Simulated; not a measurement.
# Simulated STM of Fe monolayer on Mg(0001), started ferromagnetic, part 4 of 4

Wanted: filled- and empty-state images of Fe monolayer on Mg(0001), started ferromagnetic.

Plane-wave DFT, PBE, built-in PAW (the session's first sound run).

So far, work function, upper face (eV): step 2 (relaxation) 4.11; step 3 (band densities for the images) 4.06.

**5. Varying the input (continued)**

Level of this step: plane-wave DFT, PBE, built-in PAW; Tersoff-Hamann images.

Tip height over the top atom over a1 and a2. Constant current at the density 1.259e-03 e/Å^3, sample bias -0.7 V, tip polarisation 0.4 along the up spin.

Ten even steps from '_' (2.45 Å) to '@' (2.57 Å):
```
@@@@%%**--::..::==**%%@@@@%%**==::..::--**%%@@
@@@@%%**==::....--++%%@@@@%%**==::....--++##@@
%%@@%%**==::....::==##%%@@%%**==::....::==**%%
%%%%##**==::____..--**##%%%%**==::..__..--++##
######**==::____..--++**####**==::..__..::==**
******++==::______::--++**##**==::..____..--++
++****++--::______..--==++**++==::..____..::==
==++++==--::________::--==++++--::..______..--
--======--::________..::--====--::..______..::
::--------::..______..::--------::..______....
::::----::::..______....::----::::....____....
..::::::::::............::::::::::............
::::::::::::::........::::::::::::::........::
::::::::::::::::::::::::::::::::::::::::::::::
--::::::::::::----------::::::::::::----------
==--::::::::::--========--::::::::::--========
++==--::::::--==++++++++==--::::::::--==++++++
**++--::::::--==++******++==::::::::==++******
##++==--::::--==**######**==--::::::==++**####
%%**++--::::--==**##%%%%##++--::::::==++##%%%%
%%##++==::::::==**%%@@@@%%**==--::::--++##%%@@
@@%%**==--::::==**%%@@@@%%##++--::::--++##@@@@
@@@@##++--::::--++##@@@@@@##++--::::--++##@@@@
@@@@##++--::::--++##@@@@@@%%**==::..::==**%%@@
```
Columns: a1 from 0 to 0.978; rows upwards: a2 from 0 to 0.958.

Tip height over the top atom over a1 and a2. Constant current at the density 2.156e-03 e/Å^3, sample bias +0.7 V.

Values in Å, 12 rows by 16 columns, each cell a mean:
```
2.537 2.532 2.516 2.498 2.490 2.498 2.515 2.532 2.537 2.529 2.513 2.495 2.490 2.500 2.520 2.533
2.531 2.530 2.518 2.503 2.493 2.496 2.508 2.524 2.531 2.528 2.516 2.501 2.493 2.497 2.511 2.525
2.519 2.521 2.515 2.505 2.495 2.493 2.500 2.512 2.519 2.520 2.514 2.502 2.494 2.494 2.503 2.513
2.504 2.507 2.505 2.501 2.495 2.492 2.494 2.500 2.505 2.507 2.505 2.499 2.494 2.492 2.496 2.501
2.491 2.491 2.491 2.493 2.493 2.493 2.492 2.492 2.491 2.491 2.491 2.492 2.493 2.493 2.492 2.492
2.483 2.478 2.476 2.481 2.489 2.494 2.495 2.490 2.483 2.476 2.477 2.483 2.491 2.495 2.494 2.489
2.484 2.471 2.465 2.471 2.484 2.497 2.501 2.495 2.483 2.469 2.465 2.473 2.487 2.498 2.500 2.494
2.493 2.475 2.461 2.464 2.480 2.499 2.509 2.505 2.491 2.471 2.460 2.466 2.484 2.501 2.509 2.504
2.506 2.486 2.466 2.463 2.478 2.501 2.516 2.517 2.505 2.481 2.464 2.464 2.482 2.503 2.518 2.517
2.520 2.502 2.478 2.468 2.478 2.501 2.520 2.528 2.519 2.496 2.476 2.468 2.482 2.505 2.524 2.528
2.532 2.517 2.493 2.477 2.481 2.501 2.522 2.534 2.531 2.512 2.490 2.477 2.484 2.504 2.526 2.535
2.537 2.528 2.506 2.488 2.485 2.500 2.520 2.536 2.537 2.523 2.504 2.487 2.487 2.503 2.525 2.536
```
Columns: a1 from 0 to 0.978; rows upwards: a2 from 0 to 0.958.

Tip height over the top atom over a1 and a2. Constant current at the density 1.911e-03 e/Å^3, sample bias +0.7 V, tip polarisation 0.4 along the up spin.

Values in Å, 12 rows by 16 columns, each cell a mean:
```
2.553 2.545 2.520 2.494 2.482 2.494 2.519 2.545 2.552 2.540 2.516 2.491 2.483 2.498 2.526 2.546
2.543 2.542 2.523 2.500 2.484 2.488 2.507 2.532 2.543 2.539 2.521 2.496 2.483 2.490 2.513 2.534
2.527 2.530 2.519 2.501 2.485 2.482 2.494 2.515 2.527 2.528 2.517 2.498 2.483 2.484 2.498 2.516
2.507 2.511 2.507 2.497 2.485 2.480 2.484 2.497 2.507 2.511 2.506 2.495 2.483 2.480 2.487 2.498
2.488 2.491 2.491 2.488 2.484 2.481 2.481 2.485 2.488 2.491 2.490 2.487 2.483 2.480 2.481 2.485
2.477 2.474 2.473 2.476 2.481 2.485 2.485 2.482 2.477 2.473 2.473 2.478 2.482 2.485 2.484 2.481
2.478 2.466 2.460 2.465 2.479 2.491 2.495 2.489 2.477 2.464 2.460 2.468 2.482 2.492 2.495 2.488
2.490 2.471 2.455 2.458 2.476 2.498 2.508 2.504 2.489 2.466 2.455 2.461 2.480 2.500 2.509 2.504
2.509 2.486 2.461 2.457 2.475 2.503 2.520 2.523 2.508 2.479 2.459 2.459 2.480 2.506 2.523 2.522
2.529 2.506 2.475 2.462 2.475 2.505 2.529 2.539 2.528 2.499 2.472 2.463 2.480 2.509 2.533 2.538
2.545 2.525 2.493 2.473 2.477 2.504 2.531 2.549 2.544 2.518 2.489 2.472 2.481 2.508 2.537 2.549
2.553 2.539 2.509 2.484 2.480 2.500 2.529 2.551 2.553 2.533 2.505 2.482 2.482 2.504 2.535 2.551
```
Columns: a1 from 0 to 0.978; rows upwards: a2 from 0 to 0.958.

Site moment by atom:

| atom | site moment (μB) |
| --- | --- |
| Mg1 | 0.00 |
| Mg2 | 0.00 |
| Mg3 | 0.00 |
| Mg4 | 0.00 |
| Mg5 | 0.00 |
| Mg6 | 0.00 |
| Mg7 | -0.04 |
| Mg8 | -0.04 |
| Fe9 | 3.04 |
| Fe10 | 3.04 |

| quantity | this run | earlier run | difference |
| --- | --- | --- | --- |
| work function, upper face (eV) | 4.066 | 4.062 | 0.0039 |
| work function, lower face (eV) | 3.734 | 3.736 | -0.0022 |
| dipole along the normal (e·Å) | -0.03269 | -0.03210 | -6.0e-4 |
| total moment (μB) | 5.987 | 6.036 | -0.049 |
| decay constant at -0.7 V (Å⁻¹) | 1.085 | 1.078 | 0.0073 |
| corrugation at -0.7 V, setpoint from 2.5 Å (Å) | 0.1332 | 0.1412 | -0.0080 |
| corrugation at -0.7 V, setpoint from 2.5 Å, polarised tip (Å) | 0.1260 | 0.1314 | -0.0053 |
| decay constant at +0.7 V (Å⁻¹) | 1.019 | 1.020 | -5.0e-4 |
| corrugation at +0.7 V, setpoint from 2.5 Å (Å) | 0.08101 | 0.06866 | 0.012 |

What moves beyond 0.01 in its unit (for the dipole 0.5 % and 5e-5 e·Å, for corrugations under 0.1 Å a tenth of their size): dipole along the normal (-0.000595 e·Å), total moment (-0.0489 μB) and corrugation at +0.7 V, setpoint from 2.5 Å (+0.0124 Å).

**6. Outcome**

* work function: 4.06 eV
* filled states, sample bias -0.2 V, setpoint the mean density at 2.5 Å: corrugation 0.10 Å, highest over Fe
* filled states, sample bias -0.2 V, setpoint the mean density at 4 Å: corrugation 0.011 Å, highest over Fe
* filled states, sample bias -0.7 V, setpoint the mean density at 2.5 Å: corrugation 0.14 Å, highest over Fe
* filled states, sample bias -0.7 V, setpoint the mean density at 4 Å: corrugation 0.020 Å, highest over Fe
* filled states, sample bias -1.5 V, setpoint the mean density at 2.5 Å: corrugation 0.12 Å, highest over Fe
* filled states, sample bias -1.5 V, setpoint the mean density at 4 Å: corrugation 0.018 Å, highest over Fe
* empty states, sample bias +0.2 V, setpoint the mean density at 2.5 Å: corrugation 0.033 Å, highest over Fe
* empty states, sample bias +0.2 V, setpoint the mean density at 4 Å: corrugation 0.0047 Å, too flat to name a site
* empty states, sample bias +0.7 V, setpoint the mean density at 2.5 Å: corrugation 0.069 Å, highest over Fe
* empty states, sample bias +0.7 V, setpoint the mean density at 4 Å: corrugation 0.0073 Å, too flat to name a site
* empty states, sample bias +1.5 V, setpoint the mean density at 2.5 Å: corrugation 0.13 Å, highest over Fe
* empty states, sample bias +1.5 V, setpoint the mean density at 4 Å: corrugation 0.021 Å, highest over Fe

What this shows: The bright spots lie over Fe in the filled states and over Fe in the empty states, with corrugations from 0.0047 to 0.14 Å. Between 3 and 5 Å the density falls as exp(−2κz) with κ from 0.96 to 1.10 Å⁻¹, so the current drops by a factor of 6.8 to 9.1 per ångström. A spin-polarised tip changes the corrugation; over all biases run the largest change is from 0.069 to 0.093 Å. The Tersoff-Hamann model takes an s-wave tip and leaves out forces between tip and sample. Images nearer than 3 Å are at the edge of what it can describe. The in-plane cell was held at the value typed in, not relaxed. The magnetic order is the one reached from the typed start; other orders were not compared.

Wall times in the study that this comes from, which may hold more runs than are used here (PBE, spin-polarised, Mg4Fe, 10 atoms, cutoff 420 eV), all on 4 threads of Intel Xeon Platinum 8375C at 2.90GHz (Ice Lake), shared host:

| run | k-mesh | wall time |
| --- | --- | --- |
| relaxation of atoms | 5×10×1 | 2.3 min |
| SCF and DOS | 12×24×1 | 3.5 min |
| SCF (altered settings) | 3×6×1 | 22 s |
| SCF (altered settings) | 12×24×1 | 22 min |

[Logs are printed without paths, hosts, clocks, repeated set-up lines and the standing remarks that a program may print on its own settings, such as how far it seeks lower states.]

[Hosts, paths, dates, database ids (printed as entryN), source tags and the programs' standing remarks are cut or masked in the printed files.]
